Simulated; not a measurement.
# Effective band structure of EuMgAl4Si4 (Eu on 50 % of the Mg sites, one arrangement), part 3 of 3

Aim: the bands of EuMgAl4Si4 (Eu on 50 % of the Mg sites, one arrangement) unfolded onto the small cell's zone, to see what the second element does to them. Spin–orbit coupling is left out of the bands unless a step names it.

DFT, PBEsol+U, plane-wave PAW, default files, scalar-relativistic.

So far. Step 3 (Effective bands): The largest force component on a free atom is 0.014 eV/Å, so the atoms are at rest for these settings too. At the Fermi level the DOS is 3.64 states/eV a cell, and on the broadened curves Si 3p holds 47 % of the total there.

The structure was built from a prototype and need not be the compound's stable phase.

**4. Before relaxation (continued)**

Peaks of A(k,E) at the labelled points: for each region the eleven nearest the zero at most, each over 6 % of that point's highest, and the highest may be left out; weight and spread sum the levels within three half widths or 0.3 eV, so near peaks share levels. Peaks of the spectral function, the first 40 of 54 rows:

```
point  weight on  E (eV)  A (1/eV)  weight near the peak  rms spread of levels (eV)
    Γ      total    -1.9     8.081                 3.408                      0.086
    Γ      total   -1.28     12.09                  4.15                      0.071
    Γ      total    0.28     10.86                 5.487                      0.125
    Γ      total     0.5     9.025                 4.912                      0.132
    Γ      total    0.82     5.297                 2.384                      0.136
    Γ      total       1     5.109                 2.758                      0.145
    Γ      total    1.86     5.171                 2.383                      0.105
    Γ      total    2.04     4.914                 3.121                      0.167
    Γ      total    2.26      4.61                 2.524                       0.16
    M      total   -3.14     5.392                 2.601                      0.108
    M      total    -2.5     6.961                 3.242                       0.09
    M      total   -2.36     7.004                 3.242                       0.09
    M      total   -1.86     7.229                 3.394                      0.121
    M      total   -1.38     5.087                 2.362                       0.13
    M      total   -0.64     2.301                  0.83                      0.079
    M      total   -0.12      4.33                 1.483                       0.04
    M      total    1.66      1.91                 1.054                      0.127
    M      total    1.92     2.981                 1.531                      0.168
    M      total    2.08     2.746                  1.65                      0.201
    K      total    -2.7     8.548                 3.508                      0.084
    K      total   -2.18     5.706                 2.677                      0.145
    K      total   -1.82     7.297                 3.384                      0.104
    K      total   -1.46     3.294                  1.69                      0.128
    K      total    0.44     3.764                 1.369                      0.043
    K      total    1.46     0.941                 0.401                      0.094
    K      total    1.62     0.894                 0.401                      0.094
    A      total   -3.02     4.857                 1.563                      0.063
    A      total    -2.5     2.132                 0.758                      0.097
    A      total   -2.32     2.181                 0.758                      0.097
    A      total   -1.86     7.404                 3.606                      0.117
    A      total   -0.86     8.691                 4.551                      0.108
    A      total   -0.64     12.23                  7.17                      0.148
    A      total   -0.16     2.637                 1.439                      0.161
    A      total    0.88     6.368                 1.966                      0.016
    A      total    1.66     3.162                 1.946                      0.124
    A      total    1.98     8.108                 3.888                      0.101
    L      total   -2.42     10.88                 3.857                      0.055
    L      total   -1.92     8.526                 3.592                       0.09
    L      total    -1.1     7.325                 3.696                      0.096
    L      total      -1     7.572                 3.674                      0.094
```

Levels are drawn here with a half width of 0.1 eV, so heights of A(k,E) don't compare between steps with other widths.

Side by side:

```
                               quantity  this run  base run  difference
DOS at the Fermi level (states/eV/cell)    3.2231    3.6419      -0.419
```

**5. Other settings**

This step: DFT, PBEsol+U, plane-wave PAW, default files, scalar-relativistic; changed: hamiltonian.dispersion = "d3bj", basis.ecutwfc = "800 eV".

Other settings are tried.

input.yaml reads:

```yaml
crystal:
  lattice:
    - [-4.1199853522, 0.0, 6.896789375]
    - [-4.1199853522, 0.0, -6.896789375]
    - [4.1199853522, -7.1360239565, 0.0]
  atoms:
    - { symbol: Si, position: [0.5296621776, 0.787889159, 0.329460724] }
    - { symbol: Si, position: [0.5296621776, 0.787889159, 0.829460724] }
    - { symbol: Si, position: [0.0487993517, 0.3020568016, 0.3377652305] }
    - { symbol: Si, position: [0.0487993517, 0.3020568016, 0.8377652305] }
    - { symbol: Si, position: [0.4703378224, 0.212110841, 0.170539276] }
    - { symbol: Si, position: [0.4703378224, 0.212110841, 0.670539276] }
    - { symbol: Si, position: [0.9512006483, 0.6979431984, 0.1622347695] }
    - { symbol: Si, position: [0.9512006483, 0.6979431984, 0.6622347695] }
    - { symbol: Al, position: [0.3472091995, 0.9834977905, 0.3326034762] }
    - { symbol: Al, position: [0.3472091995, 0.9834977905, 0.8326034762] }
    - { symbol: Al, position: [0.8557828464, 0.4823408668, 0.3344652995] }
    - { symbol: Al, position: [0.8557828464, 0.4823408668, 0.8344652995] }
    - { symbol: Al, position: [0.6527908005, 0.0165022095, 0.1673965238] }
    - { symbol: Al, position: [0.6527908005, 0.0165022095, 0.6673965238] }
    - { symbol: Al, position: [0.1442171536, 0.5176591332, 0.1655347005] }
    - { symbol: Al, position: [0.1442171536, 0.5176591332, 0.6655347005] }
    - { symbol: Mg, position: [0.5, 0.5, 0.5] }
    - { symbol: Mg, position: [0.5, 0.5, 0.0] }
    - { symbol: Eu, position: [0.0, 0.0, 0.5], spin: 7.0 }
    - { symbol: Eu, position: [0.0, 0.0, 0.0], spin: 7.0 }
magnetization:
  spin_polarized: true
kpoints:
  mp_grid: { grid: [6, 6, 4] }
scf:
  occupations: { method: fermi_dirac, width: 0.05 }
  n_extra_bands: 22
hamiltonian:
  xc: pbesol
  pseudopotentials: { kind: paw }
  hubbard: [{ species: Eu, l: f, u_eff: 6 }]
  dispersion: d3bj
output:
  forces: true
  stress: true
  eigenstates:
    kpoints:
      - [0.0, 0.0, 0.0]
      - [-0.125, -0.125, 0.0]
      - [-0.25, -0.25, 0.0]
      - [-0.375, -0.375, 0.0]
      - [-0.5, -0.5, 0.0]
      - [-0.4166665, -0.4166665, -0.333333]
      # [... 8 more points ...]
      - [0.0833335, 0.0833335, -0.333333]
      - [0.166667, 0.166667, 0.333334]
    e_range: [-9.0, 4.0]
    unfold: { supercell_matrix: [[-1, 0, 1], [-1, 0, -1], [0, -2, 0]] }
basis:
  ecutwfc: "800 eV"
```

Started as:

```console
> dft run input.yaml --threads 4 --pin off --max-ram 12288MiB --backend cpu --events-out ev --progress --plain --runs-dir out
```

Run time: 27 s. Hardware: 4 threads of Intel Xeon Platinum 8259CL at 2.50GHz (Skylake/Cascade Lake), shared host; peak memory 3.4 GiB.

The run ended with an error.

The program's message: “Error: memory limit exceeded: the `energy derivatives` phase needs 10.09 GiB against the 9.60 GiB that it is held to where no share of the host's memory is typed; largest carriers: wavefunctions 3.63 …”

**6. Outcome**

```yaml
least_gap_of_the_main_run_on_its_meshes_and_path: under 0.05 eV or none
weight_of_the_stored_levels_near_the_edges_6_ev_each_way_at_most_held_by_levels_of_under_half_a_state: 21 %, in 10.5 levels a point
strongest_listed_peak_within_13_ev_of_the_zero_at_1486p7_ev: 1.8 eV binding, mostly Eu 4f
strongest_listed_peak_within_13_ev_of_the_zero_at_21p2_ev: 1.8 eV binding, mostly Eu 4f
eu_4f_centre_of_the_filled_part: -1.84 eV (7.0 states an atom)
```

What this shows: In EuMgAl4Si4 (Eu on 50 % of the Mg sites, one arrangement), 44 % of the unfolded weight of the stored levels near the edges (6 eV each way at most) lies in levels of weight 0.8 or more, which follow one band of the small cell, and 21 % in levels under 0.5 (counting the strongest levels, 40 or so a point); close or degenerate levels can share a band's weight without a visible splitting, and the cell has no clear gap on its mesh. At 21.2 eV the valence spectrum has its highest listed peak within 10.8 eV at 1.8 eV (Eu 4f). At 1486.7 eV the valence spectrum has its highest listed peak within 13 eV at 1.8 eV (Eu 4f). The shell named is the one with most of the intensity, cross sections included, not always the one with most states there. The state is magnetic, reached from one typed start; no other magnetic start was tried. Band theory can't give the multiplets or the screened and unscreened peaks that open f shells show in photoemission, so the f part is a rough guide. Spin–orbit coupling is left out, which matters for the heavy atoms here. Point labels of the unfolded spectra are those of the small cell's ideal zone; band tables of other cells use their own zones, and a strained cell shifts the points a little. One cell of 20 atoms and one direction of each star were sampled; over many such cells the split levels would merge into broadened bands.

[Logs are printed without paths, hosts, clocks, repeated set-up lines and the standing remarks that a program may print on its own settings, such as how far it seeks lower states.]

[Hosts, paths, dates, database ids (printed as entryN), source tags and the programs' standing remarks are cut or masked in the printed files.]

[Maps of the electrostatic potential energy from the program leave out the sawtooth potential of an applied field or a dipole correction, so their vacuum need not be flat; work functions include it.]
